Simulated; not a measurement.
# 1T-MgBr2 monolayer in a perpendicular field

Wanted: the out-of-plane response of the 1T-MgBr2 monolayer. A positive field points along +c.

Calculated with an electronic-structure code; plane-wave DFT, PBE-D3(BJ), built-in PAW (set soft_1); PAW set soft_1.

This is a report of a sequence of runs, with most program output left out.

### 1. Set-up

The cell holds 3 atoms: 2 Br and 1 Mg. Cell: a = 3.880 Å, b = 3.880 Å, c = 35.976 Å, α = 90.0°, β = 90.0°, γ = 120.0°. Vacuum lies along c.

### 2. Relaxing the slab

The starting cell is a guess, so the in-plane lattice and the atoms are relaxed first, with the slab cut off from its images along the normal.

File input.yaml:

```yaml
crystal:
  lattice:
    - [3.88, 0.0, 0.0]
    - [-1.94, 3.3601785667, 0.0]
    - [0.0, 0.0, 35.9762123633]
  atoms:
    - { symbol: Br, position: [0.6666666667, 0.3333333333, 0.4655854216] }
    - { symbol: Mg, position: [0.0, 0.0, 0.5] }
    - { symbol: Br, position: [0.3333333333, 0.6666666667, 0.5344145784] }
  periodic: [true, true, false]
kpoints:
  mp_grid: { grid: [12, 12, 1] }
hamiltonian:
  xc: pbe
  dispersion: d3bj
  pseudopotentials: { kind: paw, paw: { folder: soft_1 } }
scf:
  occupations: { method: fermi_dirac, width: 0.05 }
  convergence: { dr2_threshold: 1.0e-09 }
relax:
  f_tol: 0.004
  max_steps: 90
  cell: {}
output:
  write_potential: true
  write_density: true
  volumetric_format: npy
```

Command:

```bash
$ dft run input.yaml --threads 2 --pin off --max-ram 3072MiB --backend cpu --events-out ev --progress --plain --runs-dir out
```

Run time: 23 s. Hardware: 2 threads of Arm Neoverse V2, shared host; peak memory 0.65 GiB; 44 s of CPU time.

The steps of the relaxation:

| step | energy less that of the first step (eV) | largest force component (eV/Å) | volume (Å³) |
| --- | --- | --- | --- |
| 1 | 0.0000 | 1.8234 | 469.04 |
| 2 | -0.4192 | 0.3789 | 470.03 |
| 3 | -0.4428 | 0.0662 | 469.09 |
| 4 | -0.4482 | 0.0098 | 463.95 |
| 5 | -0.4513 | 0.0116 | 455.50 |
| 6 | -0.4514 | 0.0016 | 455.51 |
| 7* | -0.4513 | 0.0016 | 455.51 |

Relaxation steps marked * repeat the geometry before them on a plane-wave basis chosen anew for their cell, so energy and pressure can jump there.

Forces are held to the 12 operations that the run works with; a distortion that breaks them can't arise in this run.

| cell as run | before | after | change |
| --- | --- | --- | --- |
| a (Å) | 3.880 | 3.824 | -1.5 % |
| b (Å) | 3.880 | 3.824 | -1.5 % |

The atoms that moved most (Å, along periodic axes as changes of fractional coordinates times the final cell, across vacuum about the mean position):

| atom | dx | dy | dz | length |
| --- | --- | --- | --- | --- |
| Br1 | 0.000 | 0.000 | -0.278 | 0.278 |
| Br3 | 0.000 | 0.000 | 0.278 | 0.278 |

The relaxed structure:

```xyz
3
Lattice="3.8236 0.0000 0.0000 -1.9118 3.3114 0.0000 0.0000 0.0000 35.9762" Properties=species:S:1:pos:R:3
Br    1.9118    1.1038   16.4715
Mg    0.0000    0.0000   17.9881
Br    0.0000    2.2076   19.5047
```

Numbers from this step:

```
gap on the k-mesh : 4.847 eV
```

The lattice constant a goes from 3.880 to 3.824 Å.

### 3. Single point, field 0

A sawtooth potential applies the field, turning back in the middle of the vacuum. With the dipole correction the typed value is the field outside the slab. The induced dipole is small, so the SCF threshold is tight.

The cell differs from the one that the last finished run ended in (c 35.976 → 21.033 Å).

File input.yaml:

```yaml
crystal:
  lattice:
    - [3.8236448235, 0.0, 0.0]
    - [-1.9118224118, 3.3113735522, 0.0]
    - [0.0, 0.0, 21.0331621572]
  atoms:
    - { symbol: Br, position: [0.6666666667, 0.3333333333, 0.4278957169] }
    - { symbol: Mg, position: [0.0, 0.0, 0.5] }
    - { symbol: Br, position: [0.3333333333, 0.6666666667, 0.5721042831] }
kpoints:
  mp_grid: { grid: [12, 12, 1] }
  band_path:
    path: [[0, 0, 0], [0.5, 0, 0], [0.33333333, 0.33333333, 0], [0, 0, 0]]
    npoints: 16
hamiltonian:
  xc: pbe
  dispersion: d3bj
  pseudopotentials: { kind: paw, paw: { folder: soft_1 } }
scf:
  occupations: { method: fermi_dirac, width: 0.02585 }
  convergence: { dr2_threshold: 1.0e-10 }
efield:
  axis: 3
  dipole_correction: true
  ramp_position: 0.97
  ramp_width: 0.06
  amplitude: 0
output:
  dos: { projected: true, e_range: [-6, 5] }
  write_potential: true
  write_density: true
  volumetric_format: npy
  elf: true
```

Elapsed: 6.7 s, on 2 threads; peak memory 0.44 GiB.

Numbers from this step:

| Property | Result |
| --- | --- |
| gap on the k-mesh | 4.848 eV |
| dipole along the normal | 4.52e-7 e·Å |
| gap along the path | 4.848 eV |
| smallest direct gap along the path | 4.848 eV |
| ionisation energy, upper face | 7.330 eV |
| electron affinity, upper face | 2.483 eV |
| gap, the smaller of path and mesh | 4.848 eV |

Running mean over a fixed 2.8 Å (it still follows the layers) of the planar mean; the ramp of the sawtooth is left out. The electron's electrostatic potential energy less the Fermi level by z:

| z (Å) | electron's electrostatic potential energy less the Fermi level (eV) |
| --- | --- |
| 3.0 | 4.89 |
| 3.5 | 4.89 |
| 4.0 | 4.89 |
| 4.5 | 4.89 |
| 5.0 | 4.88 |
| 5.5 | 4.88 |
| 6.0 | 4.86 |
| 6.5 | 4.74 |
| 7.0 | 4.16 |
| 7.5 | 2.36 |
| 8.0 | 0.0656 |
| 8.5 | -1.61 |
| 9.0 | -3.52 |
| 9.5 | -5.64 |
| 10.0 | -6.15 |
| 10.5 | -5.99 |
| 11.0 | -6.14 |
| 11.5 | -5.72 |
| 12.0 | -3.67 |
| 12.5 | -1.71 |
| 13.0 | -0.0763 |
| 13.5 | 2.21 |
| 14.0 | 4.08 |
| 14.5 | 4.72 |
| 15.0 | 4.85 |
| 15.5 | 4.88 |
| 16.0 | 4.88 |
| 16.5 | 4.89 |
| 17.0 | 4.89 |
| 17.5 | 4.89 |
| 18.0 | 4.89 |

The density of states has structure finer than the step of the table below, so its rows give means over 0.25 eV, whole bins alone (the curve runs from -6 to 4.37 eV). Peaks (eV: height): -5.420: 5.24, -5.200: 10.9, -4.900: 4.58, -3.740: 5.89, -3.220: 8.08, -2.830: 16.3, 3.900: 5.16.

Density of states against energy, zero at the Fermi level of the run, which the smearing sets inside the gap; means over each step:

energy (eV), density of states (states/eV a cell) and a bar:
```
    -5.75        1.0 ####
    -5.50        3.2 ############
    -5.25        4.3 ################
    -5.00        2.9 ###########
    -4.75        1.7 #######
    -4.50        1.4 #####
    -4.25        1.6 ######
    -4.00        2.9 ###########
    -3.75        4.8 ##################
    -3.50        3.3 ############
    -3.25        4.8 ##################
    -3.00        8.0 ##############################
    -2.75        6.3 ########################
    -2.50        1.2 ####
    -2.25        0.0 
    -2.00        0.0 
    -1.75        0.0 
    -1.50        0.0 
    -1.25        0.0 
    -1.00        0.0 
    -0.75        0.0 
    -0.50        0.0 
    -0.25        0.0 
     0.00        0.0 
     0.25        0.0 
     0.50        0.0 
     0.75        0.0 
     1.00        0.0 
     1.25        0.0 
     1.50        0.0 
     1.75        0.0 
     2.00        0.0 
     2.25        0.0 
     2.50        0.1 
     2.75        0.2 #
     3.00        0.4 ##
     3.25        1.4 #####
     3.50        1.8 #######
     3.75        2.8 ##########
     4.00        1.5 ######
```

Projected DOS per atom over height of the atomic layer and energy from the Fermi level. Layers: Br Mg Br from below.

Ten even steps from '_' (0.00 states/eV) to '@' (3.89 states/eV), each cell a mean:
```
__..__
__--__
__..__
______
______
______
______
______
______
______
______
______
______
______
..__..
@@__@@
==__==
==__==
..__..
::__::
==..==
..__..
```
Columns: height of the atomic layer (Å) from 9 to 12.0; rows upwards: energy from the Fermi level (eV) from -5.96 to 4.3.

The electronic bands at the labelled points (eV, zero at the Fermi level of the run, which the smearing sets inside the gap):

| point | band 9 | band 10 | band 11 | band 12 | band 13 | band 14 | band 15 | band 16 |
| --- | --- | --- | --- | --- | --- | --- | --- | --- |
| Γ | -2.76 | -2.76 | -2.44 | -2.44 | 2.40 | 3.62 | 4.61 | 4.68 |
| halfway | -3.62 | -3.19 | -2.85 | -2.65 | 3.67 | 4.31 | 5.05 | 5.50 |
| M | -3.66 | -3.53 | -3.06 | -2.87 | 3.02 | 4.35 | 4.86 | 6.14 |
| halfway | -4.15 | -3.77 | -3.17 | -3.00 | 3.60 | 5.11 | 5.44 | 6.31 |
| K | -4.79 | -4.20 | -3.11 | -3.11 | 3.93 | 5.65 | 5.65 | 7.14 |
| halfway | -3.97 | -3.19 | -3.06 | -2.78 | 4.02 | 4.90 | 4.94 | 5.91 |
| Γ | -2.76 | -2.76 | -2.44 | -2.44 | 2.40 | 3.62 | 4.61 | 4.68 |

ELF in the ca plane at fractional y = 0.000, with atoms of Mg within 0.2 Å of it. It is the smooth field of the valence electrons, not physical close to the nuclei.

Values, 6 rows by 16 columns, each cell a mean:
```
0.00 0.00 0.00 0.00 0.00 0.00 0.04 0.11 0.18 0.18 0.11 0.03 0.00 0.00 0.00 0.00
0.00 0.00 0.00 0.00 0.00 0.04 0.31 0.56 0.23 0.24 0.56 0.30 0.04 0.00 0.00 0.00
0.00 0.00 0.00 0.00 0.00 0.13 0.59 0.78 0.40 0.41 0.78 0.58 0.12 0.00 0.00 0.00
0.00 0.00 0.00 0.00 0.00 0.10 0.54 0.75 0.38 0.40 0.75 0.53 0.10 0.00 0.00 0.00
0.00 0.00 0.00 0.00 0.00 0.02 0.19 0.41 0.17 0.17 0.41 0.18 0.02 0.00 0.00 0.00
0.00 0.00 0.00 0.00 0.00 0.00 0.02 0.06 0.20 0.19 0.06 0.02 0.00 0.00 0.00 0.00
```
Columns run along c (16.0 Å, from fractional 0.08 to 0.84 of the cell), rows up along a (3.8 Å). Atoms in or near the plane, at fractional coordinates: Mg at (0.50, 0.00).

Valence density in the ca plane at fractional y = 0.000, with atoms of Mg within 0.2 Å of it. It is the smooth field of the valence electrons, not physical close to the nuclei.

Ten steps, logarithmic in the rise over the least value, from '0' (0 e/Å³) to '9' (24 e/Å³), each cell a mean:
```
00000000000000000000001697300000000000000000
00000000000000000000000132100000000000000000
00000000000000000000111000011100000000000000
00000000000000000001111000111110000000000000
00000000000000000011211000112110000000000000
00000000000000000011111000111110000000000000
00000000000000000001111000111100000000000000
00000000000000000000000011000000000000000000
00000000000000000000001465100000000000000000
00000000000000000000002798400000000000000000
```
Columns run along c (16.0 Å, from fractional 0.08 to 0.84 of the cell), rows up along a (3.8 Å). Atoms in or near the plane, at fractional coordinates: Mg at (0.50, 0.00).

Electrostatic potential energy in the ca plane at fractional y = 0.000, with atoms of Mg within 0.2 Å of it. With pseudopotentials it is smooth inside the atoms' cores, unlike the true potential.

Ten even steps from '0' (-18 eV) to '9' (3 eV), each cell a mean:
```
99999999999999999999862000057899999999999999
99999999999999999999875100368999999999999999
99999999999999999998877655678899999999999999
99999999999999999988777777877789999999999999
99999999999999999987678888876689999999999999
99999999999999999987678888876789999999999999
99999999999999999998877767777889999999999999
99999999999999999999876423578899999999999999
99999999999999999999873000158999999999999999
99999999999999999999861000047899999999999999
```
Columns run along c (16.0 Å, from fractional 0.08 to 0.84 of the cell; values clipped at the 3rd and 97th percentile), rows up along a (3.8 Å). Atoms in or near the plane, at fractional coordinates: Mg at (0.50, 0.00).

The gap is 4.85 eV, with the valence edge 7.33 eV and the conduction edge 2.48 eV under the upper vacuum level.

### 4. Single point, field 0.1 V/Å

Changes to input.yaml since step 3:

```diff
@@ -24,7 +24,6 @@
   dipole_correction: true
-  ramp_position: 0.97
-  ramp_width: 0.06
-  amplitude: 0
+  ramp_position: 0.9477
+  ramp_width: 0.1046
+  amplitude: 0.1
 output:
-  dos: { projected: true, e_range: [-6, 5] }
   write_potential: true
@@ -32,2 +31 @@
   volumetric_format: npy
-  elf: true
```

It took 7.2 s on 2 threads; peak memory 0.4 GiB; 14 s of CPU time.

The dipole is 0.0308 e·Å, and the gap 4.841 eV.

### 5. Single point, field -0.1 V/Å

Changes to input.yaml since step 4:

```diff
@@ -26,3 +26,3 @@
   ramp_width: 0.1046
-  amplitude: 0.1
+  amplitude: -0.1
 output:
```

The job ended after 6.8 s (2 threads; peak memory 0.4 GiB; 13 s of CPU time).

The dipole is -0.0308 e·Å, and the gap 4.841 eV.

### 6. Response, atoms held

This step: plane-wave DFT, PBE-D3(BJ), built-in PAW (set soft_1); response to a field along the normal, atoms held; PAW set soft_1.

The dipoles give the slope, and the difference of two potentials shows where the field is screened.

This step gave:

```yaml
equivalent_conductor_thickness_p_eps_0ae: 4.402 Å
distance_between_the_outer_atoms: 3.033 Å
```

The dipole of the cell by applied field:

| applied field (V/Å) | dipole of the cell (e·Å) |
| --- | --- |
| -0.1000 | -0.0308 |
| 0.0000 | 4.5e-7 |
| 0.1000 | 0.0308 |

Local field over the applied field, running mean. From the potentials at -0.1 and 0.1 V/Å; running mean over 2.5 Å. Table of local field over applied field by z:

| z (Å) | local field over applied field |
| --- | --- |
| 4.09 | 1.000 |
| 4.38 | 1.000 |
| 4.82 | 0.999 |
| 5.11 | 0.997 |
| 5.55 | 0.992 |
| 5.84 | 0.984 |
| 6.13 | 0.969 |
| 6.57 | 0.923 |
| 6.86 | 0.869 |
| 7.16 | 0.793 |
| 7.60 | 0.655 |
| 7.89 | 0.555 |
| 8.33 | 0.409 |
| 8.62 | 0.325 |
| 8.91 | 0.266 |
| 9.35 | 0.227 |
| 9.64 | 0.227 |
| 9.93 | 0.232 |
| 10.37 | 0.232 |
| 10.66 | 0.232 |
| 11.10 | 0.232 |
| 11.39 | 0.227 |
| 11.69 | 0.227 |
| 12.12 | 0.266 |
| 12.42 | 0.325 |
| 12.71 | 0.409 |
| 13.15 | 0.555 |
| 13.44 | 0.655 |
| 13.88 | 0.793 |
| 14.17 | 0.869 |
| 14.46 | 0.923 |
| 14.90 | 0.969 |
| 15.19 | 0.984 |
| 15.48 | 0.992 |
| 15.92 | 0.997 |
| 16.21 | 0.999 |
| 16.65 | 1.000 |
| 16.94 | 1.000 |

Electrons, planar mean, per unit field. Table of induced electron density by z:

| z (Å) | induced electron density (e/Å³ per V/Å) |
| --- | --- |
| 4.5 | 2.2e-6 |
| 5.0 | 8.1e-6 |
| 5.5 | 2.9e-5 |
| 6.0 | 9.9e-5 |
| 6.5 | 3.2e-4 |
| 7.0 | 9.0e-4 |
| 7.5 | 0.00223 |
| 8.0 | 0.00362 |
| 8.5 | 0.00210 |
| 9.0 | 6.4e-4 |
| 9.5 | -6.6e-4 |
| 10.0 | -0.00226 |
| 10.5 | -7.9e-5 |
| 11.0 | 0.00221 |
| 11.5 | 8.3e-4 |
| 12.0 | -6.0e-4 |
| 12.5 | -0.00194 |
| 13.0 | -0.00367 |
| 13.5 | -0.00235 |
| 14.0 | -9.7e-4 |
| 14.5 | -3.4e-4 |
| 15.0 | -1.1e-4 |
| 15.5 | -3.1e-5 |
| 16.0 | -8.9e-6 |
| 16.5 | -2.4e-6 |

The smaller of the gaps on the path and on the k-mesh, counted as 0 under 0.03 eV; in a wide-gap layer a fall can come from a state in the tilted vacuum. The gap stays at 4.84 eV for applied field from -0.1 to 0.1 V/Å.

By hand: between -0.1 and 0.1 V/Å the dipole changes by 0.06161 e·Å, a slope of 0.3080 e·Å²/V. A perfect conductor of thickness t has p = ε₀AEt, so t = 180.95 × 0.3080 / 12.662 = 4.40 Å (e/ε₀ = 180.95 V·Å, A in Å²).

The induced dipole is that of a conductor 4.40 Å thick.

### 7. Results

```yaml
gap_without_field: 4.85 eV
ionisation_energy_upper_face: 7.33 eV
electron_affinity_upper_face: 2.48 eV
equivalent_conductor_thickness_atoms_held: 4.40 Å
```

What this shows: The induced dipole equals that of a perfect conductor 4.40 Å thick, while the outer atoms lie 3.03 Å apart; an out-of-plane ε follows only once a thickness t is chosen, by 1 − 1/ε = 4.40 Å / t. The gap stays within 0.01 eV of 4.85 eV over the fields run, up to 0.1 V/Å in size. Semilocal functionals give gaps that are too small, and excitons are not included. Spin-orbit coupling is left out.

[Logs are printed without paths, hosts, clocks, repeated set-up lines and the standing remarks that a program may print on its own settings, such as how far it seeks lower states.]

[Hosts, paths, dates, database ids (printed as entryN), source tags and the programs' standing remarks are cut or masked in the printed files.]

[Maps of the electrostatic potential energy from the program leave out the sawtooth potential of an applied field or a dipole correction, so their vacuum need not be flat; planar profiles and work functions include it.]
